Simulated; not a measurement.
Records of electronic-structure calculations.

### Supercells of CdSe(11-20)/C(110) interface (60 atoms): plane waves and support functions

The cell holds 60 atoms: 6 Cd, 6 Se and 48 C. Its edges and angles: a = 7.010 Å, b = 7.448 Å, c = 12.063 Å, α = 90.0°, β = 90.0°, γ = 90.0°. It derives from CdSe and C. wurtzite CdSe(11-20), 3 repeat layers, 1 surface cells, strained +0.00 and -0.00 %; diamond-structure C(110), 4 layers, 6 cells, -1.74 and -1.57 %; outer planes 1.94 A apart and 1.99 A at the second interface of the periodic stack; not relaxed, displaced by a Gaussian of 0.02 A. Regions: CdSe, 12 atoms (6 Cd and 6 Se); C, 48 atoms (48 C). The structure's axis is c.

- method: Kohn-Sham DFT, PBE, PAW (set soft_2, large core), plane waves (and 1 further level or step)
- program: unnamed code
- settings of one run: cutoff 420 eV, 5×5×3 k-mesh, Gaussian occupations, smearing width 0.05 eV, threads 4, outputs asked (dos, eigenvalues, forces, populations, stress), repeats 1×1×1, PAW set soft 2
- cost: 5 runs, 15 min in all on 4 threads of Arm Neoverse V2, shared host (the runs of this entry)
- notes: The program’s warnings: datasets by core. 58 levels are partly filled, by over 2 % (on the run’s k-points): no clear gap opens at this level. Levels of broken or missing bonds inside a gap of the host would look the same. The geometry was built by rule, was displaced at random and isn’t relaxed at this level: its force components are 1.5 eV/Å r.m.s. The host structure and its lattice constant were typed by rule, without a check against the phase diagram.
- free energy per atom: -1283.2359 eV/atom
- density: 4.548 g/cm³
- pressure: 4.616 GPa
- r.m.s. force component: 1.482 eV/Å
- wall time of the 5 DFT runs: 15 min

Repeating the cell at Γ samples more k-points: in plane waves the energy difference from the dense mesh goes from 50.2 meV/atom at 60 atoms to 6.97 at 240, and the force difference from 216 to 99 meV/Å. At equal size the support functions lie 3.5 meV/atom below plane waves, likely because their grid holds more waves than 420 eV; no run tests this.

[Hosts, paths, dates, database ids (printed as entryN), source tags and the programs' standing remarks are cut or masked in the printed files.]
